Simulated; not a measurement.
# Simulated STM of Ni(110) with every second atom of each close-packed row removed

Aim: Tersoff-Hamann images and vacuum spectra of Ni(110) with every second atom of each close-packed row removed.

Calculated with an electronic-structure code; plane-wave DFT, PBE, built-in PAW, in the first sound run; inputs show where later runs differ.

## (1) The starting structure

The cell holds 9 atoms: 9 Ni. Its edges and angles: a = 3.520 Å, b = 4.978 Å, c = 21.978 Å, α = 90.0°, β = 90.0°, γ = 90.0°. Vacuum lies along c.

## (2) Relaxing the slab

The structure is relaxed first, because levels and dipoles at a surface follow the positions of the outer atoms.

Input file input.yaml:

```yaml
crystal:
  lattice:
    - [3.52, 0.0, 0.0]
    - [0.0, 4.9780317396, 0.0]
    - [0.0, 0.0, 21.9780317396]
  atoms:
    - { symbol: Ni, position: [0.0, 0.0, 0.3867498282], spin: 0.7 }
    - { symbol: Ni, position: [0.0, 0.5, 0.3867498282], spin: 0.7 }
    - { symbol: Ni, position: [0.5, 0.25, 0.4433749141], spin: 0.7 }
    - { symbol: Ni, position: [0.5, 0.75, 0.4433749141], spin: 0.7 }
    - { symbol: Ni, position: [0.0, 0.0, 0.5], spin: 0.7 }
    - { symbol: Ni, position: [0.0, 0.5, 0.5], spin: 0.7 }
    - { symbol: Ni, position: [0.5, 0.25, 0.5566250859], spin: 0.7 }
    - { symbol: Ni, position: [0.5, 0.75, 0.5566250859], spin: 0.7 }
    - { symbol: Ni, position: [0.0, 0.0, 0.6132501718], spin: 0.7 }
magnetization:
  spin_polarized: true
kpoints:
  mp_grid: { grid: [8, 6, 1] }
hamiltonian:
  xc: pbe
scf:
  occupations: { method: fermi_dirac, width: 0.1 }
  convergence: { dr2_threshold: 1.0e-08 }
efield:
  axis: 3
  dipole_correction: true
  ramp_position: 0.97
  ramp_width: 0.06
relax:
  f_tol: 0.015
  max_steps: 90
  constraints: [{ sites: [0, 1, 2, 3] }]
output:
  write_potential: true
  write_density: true
  volumetric_format: npy
```

Launch:

```bash
> dft run input.yaml --threads 4 --pin off --max-ram 6144MiB --backend cpu --events-out ev --progress --plain --runs-dir out
```

Numbers of over 12 decimals in the logs are rounded to 6 here.

What it wrote:

```text
Engine: dft, aarch64-unknown-linux-gnu
Pseudopotentials: kind: paw
Pseudopotential: Ni, paw, valence charge 18, recommended cutoff 420 eV (normal), Ni.paw
Functional definition: PBE
  parameter kappa = 0.804
  parameter beta = 0.066725
  exchange = pbe_x(kappa = kappa, mu = beta*pi^2/3)
  correlation = pbe_c(beta = beta)
Crystal: 9 atoms, lattice volume = 385.114 Å³
Basis set: ecut = 420 eV, 7531 PW (Γ), exchange–correlation on 48×72×300 points (8 copies of the dense FFT grid, shifted against one another)
Bands: 101, of which v1, the nominal top of the filled ones, is band 81 counted from 1 (80 counted from 0)
Symmetry: 4 space group operations
k-points: 20 of 48
Non-local potential: Ni, projectors of the file, l = 0: 3, l = 1: 2, l = 2: 3, l = 3: 1
PAW form: soft (Blöchl's): semilocal exchange-correlation on the pseudo side does not see the compensation charge
PAW one-centre angular grid: Ni, 590 points (default); XC on 64 Gauss nodes
Initial density: superposition of atomic densities (neutral atoms: chi_scale 0, normalization atom)
Starting moments: Σ|m| = 6.3 μB on 9 of 9 sites
Initial wavefunctions: pseudopotential atomic-orbital guess
Functional: x = pbe(κ = 0.804, μ = 0.219515), c = pbe(β = 0.066725)
SCF iter   1: F=—  HF=-52542.994525 eV  |F-HF|=—  |Δ(HF+E_count)|=         —  Δρ=1.89e-2 (↑1.86e-2 ↓1.89e-2)  dr2=1.05e1  dr2_m=6.56e-1  M=6.885 μB ∫|m|=7.160 μB  β_m=1.00  ethr=3.10e-3  p=0.000 e·Å  D=1.05e-7 V/Å  ΔV_dip=-0.00 eV  dr2_dipole=3.68e-2  V_vac-E_F(+/−)=6.98/6.98 eV  ⟨swp⟩=10.8  Hψ=20993  notcnv=0  defer=112
Mixer restart at iter 1: flushing history
efield: sawtooth ramp at fractional position 0.9700 (set: `efield.ramp_position`, or a place that a band, a saddle search or an elastic batch's reference lends), width 0.0600; the density the first Hamiltonian is built on has a dipole p = 0.000 e·Å; the dipole correction subtracts the counter field D = 1.05e-7 V/Å, which shifts the + side's vacuum level by -0.00 eV against the − side's; the planar-averaged density in the ramp window peaks in size at 8.1e-6 e/Å³
preconditioner: auto → LDOS  [metal: Δε(μ)=0.001 eV  Ē_g=6.437 eV  σ=0.100 eV  W_gap=0.00  n_scr=92 (ndim 8)  ℏωp=18.0 eV  f_vac=0.650  D(μ)=21.41/eV (n_scr^D=216)]
spin=Collinear: LDOS preconditioning applied to the charge; magnetization (m = ρ↑ − ρ↓) channel mixes plain (no charge-response kernel on spin).
SCF iter   2: F=—  HF=-52544.826424 eV  |F-HF|=—  |Δ(HF+E_count)|=    1.83e0  Δρ=1.32e-2 (↑1.32e-2 ↓1.00e-2)  dr2=2.97e0  dr2_m=2.52e-2  M=6.921 μB ∫|m|=7.463 μB  β_m=0.36  ethr=3.10e-3  p=0.016 e·Å  D=7.59e-3 V/Å  ΔV_dip=-0.17 eV  dr2_dipole=6.27e-3  V_vac-E_F(+/−)=5.88/6.05 eV  ⟨swp⟩=3.0  Hψ=6894  notcnv=0  defer=256
density mixer auto → msr1: a metal under ldos (density of states about μ 3.94 of a free-electron gas's, 92 screened modes)
SCF iter   3: F=—  HF=-52549.010033 eV  |F-HF|=—  |Δ(HF+E_count)|=    4.18e0  Δρ=3.88e-3 (↑2.94e-3 ↓3.88e-3)  dr2=2.97e-1  dr2_m=5.62e-3  M=7.026 μB ∫|m|=7.695 μB  β_m=0.43  ethr=1.83e-3  p=0.026 e·Å  D=1.20e-2 V/Å  ΔV_dip=-0.26 eV  dr2_dipole=4.32e-6  V_vac-E_F(+/−)=5.06/5.33 eV  ⟨swp⟩=3.1  Hψ=6515  notcnv=0  defer=259
SCF iter   4: F=—  HF=-52551.160950 eV  |F-HF|=—  |Δ(HF+E_count)|=         —  Δρ=5.21e-3 (↑4.26e-3 ↓5.21e-3)  dr2=2.32e-1  dr2_m=6.12e-3  M=7.065 μB ∫|m|=7.823 μB  β_m=0.43  ethr=1.83e-4  p=0.030 e·Å  D=1.40e-2 V/Å  ΔV_dip=-0.31 eV  dr2_dipole=9.54e-4  V_vac-E_F(+/−)=4.60/4.90 eV  ⟨swp⟩=2.5  Hψ=6769  notcnv=0  defer=262
SCF iter   5: F=—  HF=-52551.840826 eV  |F-HF|=—  |Δ(HF+E_count)|=   6.80e-1  Δρ=3.95e-3 (↑1.15e-3 ↓3.95e-3)  dr2=6.49e-2  dr2_m=1.19e-2  M=6.871 μB ∫|m|=7.659 μB  β_m=0.72  ethr=1.43e-4  p=0.028 e·Å  D=1.32e-2 V/Å  ΔV_dip=-0.29 eV  dr2_dipole=2.44e-4  V_vac-E_F(+/−)=4.47/4.76 eV  ⟨swp⟩=2.1  Hψ=6333  notcnv=0  defer=259
SCF iter   6: F=—  HF=-52552.094255 eV  |F-HF|=—  |Δ(HF+E_count)|=   2.53e-1  Δρ=4.07e-3 (↑1.28e-3 ↓4.07e-3)  dr2=6.11e-2  dr2_m=1.01e-2  M=6.629 μB ∫|m|=7.435 μB  β_m=0.86  ethr=4.00e-5  p=0.025 e·Å  D=1.20e-2 V/Å  ΔV_dip=-0.26 eV  dr2_dipole=6.76e-5  V_vac-E_F(+/−)=4.36/4.63 eV  ⟨swp⟩=2.1  Hψ=6615  notcnv=0  defer=258
SCF iter   7: F=—  HF=-52552.100955 eV  |F-HF|=—  |Δ(HF+E_count)|=   6.70e-3  Δρ=9.49e-4 (↑9.33e-4 ↓9.49e-4)  dr2=8.98e-3  dr2_m=4.14e-4  M=6.591 μB ∫|m|=7.389 μB  β_m=0.69  ethr=3.77e-5  p=0.025 e·Å  D=1.15e-2 V/Å  ΔV_dip=-0.25 eV  dr2_dipole=1.74e-5  V_vac-E_F(+/−)=4.30/4.56 eV  ⟨swp⟩=2.0  Hψ=6404  notcnv=0  defer=270
SCF iter   8: F=—  HF=-52552.098679 eV  |F-HF|=—  |Δ(HF+E_count)|=   2.28e-3  Δρ=5.71e-4 (↑2.22e-4 ↓5.71e-4)  dr2=1.15e-3  dr2_m=4.48e-4  M=6.582 μB ∫|m|=7.381 μB  β_m=0.74  ethr=5.54e-6  p=0.025 e·Å  D=1.16e-2 V/Å  ΔV_dip=-0.26 eV  dr2_dipole=3.93e-6  V_vac-E_F(+/−)=4.29/4.55 eV  ⟨swp⟩=2.0  Hψ=6224  notcnv=0  defer=267
SCF iter   9: F=—  HF=-52552.098592 eV  |F-HF|=—  |Δ(HF+E_count)|=   8.68e-5  Δρ=2.40e-4 (↑1.71e-4 ↓2.40e-4)  dr2=1.19e-4  dr2_m=1.23e-4  M=6.579 μB ∫|m|=7.379 μB  β_m=0.87  ethr=7.10e-7  p=0.025 e·Å  D=1.18e-2 V/Å  ΔV_dip=-0.26 eV  dr2_dipole=3.61e-7  V_vac-E_F(+/−)=4.27/4.53 eV  ⟨swp⟩=2.2  Hψ=5851  notcnv=0  defer=267
SCF iter  10: F=—  HF=-52552.098708 eV  |F-HF|=—  |Δ(HF+E_count)|=   1.16e-4  Δρ=2.67e-4 (↑1.60e-4 ↓2.67e-4)  dr2=4.24e-4  dr2_m=2.25e-5  M=6.580 μB ∫|m|=7.380 μB  β_m=0.66  ethr=7.32e-8  p=0.025 e·Å  D=1.17e-2 V/Å  ΔV_dip=-0.26 eV  dr2_dipole=3.55e-6  V_vac-E_F(+/−)=4.26/4.51 eV  ⟨swp⟩=2.4  Hψ=7671  notcnv=0  defer=268
SCF iter  11: F=—  HF=-52552.098604 eV  |F-HF|=—  |Δ(HF+E_count)|=   1.04e-4  Δρ=4.44e-5 (↑4.44e-5 ↓4.30e-5)  dr2=1.59e-5  dr2_m=8.18e-7  M=6.580 μB ∫|m|=7.380 μB  β_m=0.64  ethr=7.32e-8  p=0.025 e·Å  D=1.19e-2 V/Å  ΔV_dip=-0.26 eV  dr2_dipole=3.97e-7  V_vac-E_F(+/−)=4.26/4.52 eV  ⟨swp⟩=2.0  Hψ=7328  notcnv=0  defer=268
SCF iter  12: F=—  HF=-52552.098604 eV  |F-HF|=—  |Δ(HF+E_count)|=   6.54e-7  Δρ=1.95e-5 (↑5.28e-6 ↓1.95e-5)  dr2=2.16e-6  dr2_m=3.59e-7  M=6.580 μB ∫|m|=7.380 μB  β_m=0.61  ethr=9.80e-9  p=0.025 e·Å  D=1.19e-2 V/Å  ΔV_dip=-0.26 eV  dr2_dipole=3.28e-7  V_vac-E_F(+/−)=4.26/4.52 eV  ⟨swp⟩=3.6  Hψ=8469  notcnv=0  defer=268
SCF iter  13: F=—  HF=-52552.098605 eV  |F-HF|=—  |Δ(HF+E_count)|=   1.04e-6  Δρ=1.22e-5 (↑4.91e-6 ↓1.22e-5)  dr2=3.92e-7  dr2_m=1.41e-7  M=6.580 μB ∫|m|=7.381 μB  β_m=0.70  ethr=1.33e-9  p=0.025 e·Å  D=1.19e-2 V/Å  ΔV_dip=-0.26 eV  dr2_dipole=1.31e-10  V_vac-E_F(+/−)=4.26/4.52 eV  ⟨swp⟩=1.1  Hψ=4112  notcnv=0  defer=268
[...]
SCF iter   4: F=—  HF=-52552.182689 eV  |F-HF|=—  |Δ(HF+E_count)|=   2.40e-5  Δρ=8.04e-5 (↑8.04e-5 ↓7.36e-5)  dr2=2.98e-5  dr2_m=1.33e-5  M=6.509 μB ∫|m|=7.293 μB  β_m=0.52  ethr=5.78e-8  p=0.015 e·Å  D=7.14e-3 V/Å  ΔV_dip=-0.16 eV  dr2_dipole=1.34e-6  V_vac-E_F(+/−)=4.36/4.52 eV  ⟨swp⟩=2.0  Hψ=6671  notcnv=0  defer=281
SCF iter   5: F=—  HF=-52552.182712 eV  |F-HF|=—  |Δ(HF+E_count)|=   2.31e-5  Δρ=3.77e-5 (↑3.77e-5 ↓3.66e-5)  dr2=5.32e-6  dr2_m=3.21e-6  M=6.510 μB ∫|m|=7.295 μB  β_m=0.62  ethr=1.84e-8  p=0.015 e·Å  D=7.25e-3 V/Å  ΔV_dip=-0.16 eV  dr2_dipole=3.17e-7  V_vac-E_F(+/−)=4.35/4.51 eV  ⟨swp⟩=2.0  Hψ=7031  notcnv=0  defer=281
SCF iter   6: F=—  HF=-52552.182717 eV  |F-HF|=—  |Δ(HF+E_count)|=   4.83e-6  Δρ=2.96e-5 (↑1.98e-5 ↓2.96e-5)  dr2=3.99e-6  dr2_m=1.33e-6  M=6.511 μB ∫|m|=7.296 μB  β_m=0.68  ethr=3.28e-9  p=0.015 e·Å  D=7.27e-3 V/Å  ΔV_dip=-0.16 eV  dr2_dipole=4.47e-7  V_vac-E_F(+/−)=4.35/4.51 eV  ⟨swp⟩=3.4  Hψ=8915  notcnv=0  defer=281
SCF iter   7: F=—  HF=-52552.182718 eV  |F-HF|=—  |Δ(HF+E_count)|=   8.69e-7  Δρ=1.35e-5 (↑1.16e-5 ↓1.35e-5)  dr2=1.24e-6  dr2_m=1.94e-7  M=6.512 μB ∫|m|=7.296 μB  β_m=0.67  ethr=2.46e-9  p=0.015 e·Å  D=7.28e-3 V/Å  ΔV_dip=-0.16 eV  dr2_dipole=7.46e-8  V_vac-E_F(+/−)=4.35/4.51 eV  ⟨swp⟩=2.1  Hψ=6199  notcnv=0  defer=281
SCF iter   8: F=—  HF=-52552.182718 eV  |F-HF|=—  |Δ(HF+E_count)|=   6.21e-8  Δρ=7.56e-6 (↑3.89e-6 ↓7.56e-6)  dr2=1.92e-7  dr2_m=6.89e-8  M=6.512 μB ∫|m|=7.296 μB  β_m=0.71  ethr=7.68e-10  p=0.015 e·Å  D=7.27e-3 V/Å  ΔV_dip=-0.16 eV  dr2_dipole=2.50e-8  V_vac-E_F(+/−)=4.35/4.51 eV  ⟨swp⟩=2.1  Hψ=6157  notcnv=0  defer=281
SCF iter   9: F=—  HF=-52552.182718 eV  |F-HF|=—  |Δ(HF+E_count)|=   3.05e-7  Δρ=2.42e-6 (↑1.01e-6 ↓2.42e-6)  dr2=2.95e-8  dr2_m=7.80e-9  M=6.512 μB ∫|m|=7.297 μB  β_m=0.77  ethr=1.18e-10  p=0.015 e·Å  D=7.28e-3 V/Å  ΔV_dip=-0.16 eV  dr2_dipole=6.66e-9  V_vac-E_F(+/−)=4.35/4.51 eV  ⟨swp⟩=2.0  Hψ=5889  notcnv=0  defer=281
SCF iter  10: F=—  HF=-52552.182718 eV  |F-HF|=—  |Δ(HF+E_count)|=   2.49e-8  Δρ=1.22e-6 (↑8.00e-7 ↓1.22e-6)  dr2=1.82e-8  dr2_m=8.51e-10  M=6.512 μB ∫|m|=7.297 μB  β_m=0.66  ethr=1.82e-11  p=0.015 e·Å  D=7.27e-3 V/Å  ΔV_dip=-0.16 eV  dr2_dipole=1.06e-9  V_vac-E_F(+/−)=4.35/4.51 eV  ⟨swp⟩=2.1  Hψ=6406  notcnv=0  defer=281
SCF iter  11: F=—  HF=-52552.182718 eV  |F-HF|=—  |Δ(HF+E_count)|=  3.20e-10  Δρ=6.37e-7 (↑3.95e-7 ↓6.37e-7)  dr2=1.63e-9  dr2_m=3.73e-10  M=6.512 μB ∫|m|=7.297 μB  β_m=0.62  ethr=1.12e-11  p=0.015 e·Å  D=7.27e-3 V/Å  ΔV_dip=-0.16 eV  dr2_dipole=7.19e-11  V_vac-E_F(+/−)=4.35/4.51 eV  ⟨swp⟩=2.0  Hψ=5822  notcnv=0  defer=281
SCF iter  12: F=—  HF=-52552.182718 eV  |F-HF|=—  |Δ(HF+E_count)|=   3.65e-9  Δρ=2.98e-7 (↑2.85e-7 ↓2.98e-7)  dr2=4.16e-10  dr2_m=1.96e-10  M=6.512 μB ∫|m|=7.297 μB  β_m=0.76  ethr=1.01e-12  p=0.015 e·Å  D=7.27e-3 V/Å  ΔV_dip=-0.16 eV  dr2_dipole=4.75e-11  V_vac-E_F(+/−)=4.35/4.51 eV  ⟨swp⟩=3.4  Hψ=9182  notcnv=0  defer=281
SCF iter  13: F=-52552.182718 eV  HF=-52552.182718 eV  |F-HF|=1.86e-9  |Δ(HF+E_count)|=   1.94e-9  Δρ=5.64e-7 (↑1.56e-7 ↓5.64e-7)  dr2=2.11e-9  dr2_m=2.64e-10  M=6.512 μB ∫|m|=7.297 μB  ethr=1.00e-12  p=0.015 e·Å  D=7.27e-3 V/Å  ΔV_dip=-0.16 eV  dr2_dipole=2.73e-10  V_vac-E_F(+/−)=4.35/4.51 eV  ⟨swp⟩=6.0  Hψ=23420  notcnv=0
SCF 4 converged in 13 iterations: F = -52552.182718 eV  dr2 = 2.11e-9
relax step   4: F+E_penalty+E_count = -52552.18271822 eV  Δ(F+E_penalty+E_count) = -8.602e-4 eV  max|allowed force component| = 1.080e-2 eV/Å  Δτ_max = 0.0104 Å  (13 SCF iters, accepted)
NSCF: frozen V_eff on 20 k-points
the band table was solved once a step of the walk had ended and its energy, with any forces and stress, was formed, with the checks that follow a solve (21572 applications of the Hamiltonian). They found nothing against the state; the energy, forces and stress were not computed again (output.eigenvalues in the input reference)
WARN: The output density's exchange-correlation potential varies sharply where the density is thin. Do not read a vacuum level from v_tot or v_xc, or from such a field of the output density. On a cell that repeats whose density bears no net charge and no dipole along the vacuum's axis use v_es (v_loc + v_h of the components); under efield.dipole_correction with no amplitude use v_es + v_field, which holds any externa [...]
SCF converged after 13 iterations
Magnetization: 6.5122 μB (84.2561 up, 77.7439 down)
Absolute magnetization: 7.3027 μB (∫|ρ↑−ρ↓|, with the PAW one-centre terms)
Spin contamination: 0.0898 ħ² per cell (⟨S²⟩ above its minimum at these occupations)
Per-site moments (μB) at R_I (Å): [(0.782019, 1.013720), (0.817762, 1.026719), (0.704477, 1.020282), (0.704477, 1.020282), (0.728380, 0.967818), (0.718763, 1.017585), (0.739208, 0.997686), (0.739208, 0.997686), (0.838403, 0.967818)]
Free energy (F): -52552.182718 eV
Harris-Foulkes:  -52552.182718 eV  (|F-HF|=1.86e-9)
Internal energy: -52551.589826 eV  (E = F + TS)
E sigma→0 (E₀):  -52551.886272 eV
Entropy (-TS):   -0.592892 eV (-65.877 meV/atom)
Fermi energy:    1.357480 eV
Dipole field:    D = 0.007288 V/Å  (p = 0.015512 e·Å, saw-weighted, corrected)
Work function:   Φ+ = 4.3529 eV   Φ− = 4.5131 eV
Levels:          The Fermi level and band energies are counted from a zero that moves with the ramp; work functions are not
--- Per-component energies (eV) ---
  E_band       = -5240.385746
  E_kinetic    = 2531.247035
  E_local      = -308146.391537  (includes V_loc(G=0)·N_el)
  E_nonlocal   = 5745.847269
  E_hartree    = 150180.366416
  E_xc         = -751.383216
  E_vxc        = -967.824983  (∫ρ·V_xc dr)
  E_paw        = -14687.946831  (= ΣΔE_a)
  E_vpaw       = -4764.351623  (= ΣTr[D̂ρ^β])
  E_aug_tail   = 0.004745  (compensation charges beyond the density's cutoff)
  E_efield     = 0.000057  (sawtooth field / dipole correction)
  E_vefield    = 0.354861  (∫n·V_field dr)
  E_ewald      = 112576.666235
  E_smearing   = -0.592892  (= −TS)
  E_closure    = 0.000000  (closes the sum)
  Σ components = -52552.182718   (vs F -52552.182718, Δ=0.00e0)
--- Forces (eV/Å), atoms counted from 1 ---
  atom   1  Ni     0.00000000     0.00000000     0.52799799
  atom   2  Ni     0.00000000     0.00000000     0.65451973
  atom   3  Ni     0.00000000     0.11394139    -0.58665326
  atom   4  Ni     0.00000000    -0.11394139    -0.58665326
  atom   5  Ni     0.00000000     0.00000000     0.01079905
  atom   6  Ni     0.00000000     0.00000000     0.00556230
  atom   7  Ni     0.00000000    -0.00610503    -0.00915783
  atom   8  Ni     0.00000000     0.00610503    -0.00915783
  atom   9  Ni     0.00000000     0.00000000    -0.00727985
  max |Σ_I F_I| component: 2.30e-5 eV/Å
--- Band table (eV; the first three rows and the last of 40) ---
  k-point 0 ↑: bands = [... 77 lower, 0.6200, 0.7225, 0.7338, 0.7505, 0.7813, 0.9186, 0.9958, 2.5399, ... 16 higher]
  k-point 1 ↑: bands = [... 77 lower, 0.6383, 0.6509, 0.7041, 0.7102, 0.7769, 0.9662, 0.9806, 1.3398, ... 16 higher]
  k-point 2 ↑: bands = [... 77 lower, 0.5295, 0.6098, 0.6221, 0.6565, 0.7099, 0.7230, 0.7983, 0.9630, ... 16 higher]
  k-point 19 ↓: bands = [... 77 lower, 1.2302, 1.2875, 1.2994, 1.5487, 1.7814, 1.8498, 1.9307, 1.9907, ... 16 higher]
--- Relaxed structure (4 steps of the walk, 4 accepted, 0 SCFs on fresh bases) ---
  F+E_penalty+E_count = -52552.18271822 eV   max|allowed force component| = 1.080e-2 eV/Å
  atoms:
    - { symbol: Ni, position: [0.0, 0.0, 0.3867498282] }
    - { symbol: Ni, position: [0.0, 0.500000, 0.3867498282] }
    - { symbol: Ni, position: [0.500000, 0.250000, 0.443375] }
    - { symbol: Ni, position: [0.500000, 0.75, 0.443375] }
    - { symbol: Ni, position: [0.0, 0.0, 0.498566] }
    - { symbol: Ni, position: [0.0, 0.500000, 0.500883] }
    - { symbol: Ni, position: [0.500000, 0.252186, 0.555974] }
    - { symbol: Ni, position: [0.500000, 0.747814, 0.555974] }
    - { symbol: Ni, position: [0.0, 0.0, 0.605319] }
```

Run time: 4.7 min. Hardware: 4 threads of Arm Neoverse V1, shared host; peak memory 1.7 GiB; 18 min of CPU time.

Relaxation path:

| step | energy less that of the first step (eV) | largest force component (eV/Å) |
| --- | --- | --- |
| 1 | 0.0000 | 0.9617 |
| 2 | -0.0565 | 0.5754 |
| 3 | -0.0833 | 0.1141 |
| 4 | -0.0841 | 0.0108 |

The run keeps the 4 symmetry operations that it works with, so distortions that break them were not tested.

The atoms that moved most (Å):

| atom | dx | dy | dz | length |
| --- | --- | --- | --- | --- |
| Ni9 | 0.000 | 0.000 | -0.174 | 0.174 |
| Ni5 | 0.000 | 0.000 | -0.032 | 0.032 |
| Ni6 | 0.000 | 0.000 | 0.019 | 0.019 |
| Ni8 | 0.000 | -0.011 | -0.014 | 0.018 |
| Ni7 | 0.000 | 0.011 | -0.014 | 0.018 |

Numbers from this step:

- energy at zero smearing: -52551.8863 eV
- total moment: 6.512 μB
- work function, upper face: 4.353 eV
- work function, lower face: 4.513 eV
- dipole along the normal: 0.01551 e·Å
- step between the vacuum levels: -0.1602 eV

Site moment by atom:

| atom | site moment (μB) |
| --- | --- |
| Ni1 | 0.782 |
| Ni2 | 0.818 |
| Ni3 | 0.704 |
| Ni4 | 0.704 |
| Ni5 | 0.728 |
| Ni6 | 0.719 |
| Ni7 | 0.739 |
| Ni8 | 0.739 |
| Ni9 | 0.838 |

The relaxation took 4 steps and lowered the energy by 0.084 eV; the largest force on the free atoms ends at 0.011 eV/Å.

The work function of the upper face is 4.35 eV.

(Continued in part 2 of 3.)

[Logs are printed without paths, hosts, clocks, repeated set-up lines and the standing remarks that a program may print on its own settings, such as how far it seeks lower states.]

[Hosts, paths, dates, database ids (printed as entryN), source tags and the programs' standing remarks are cut or masked in the printed files.]
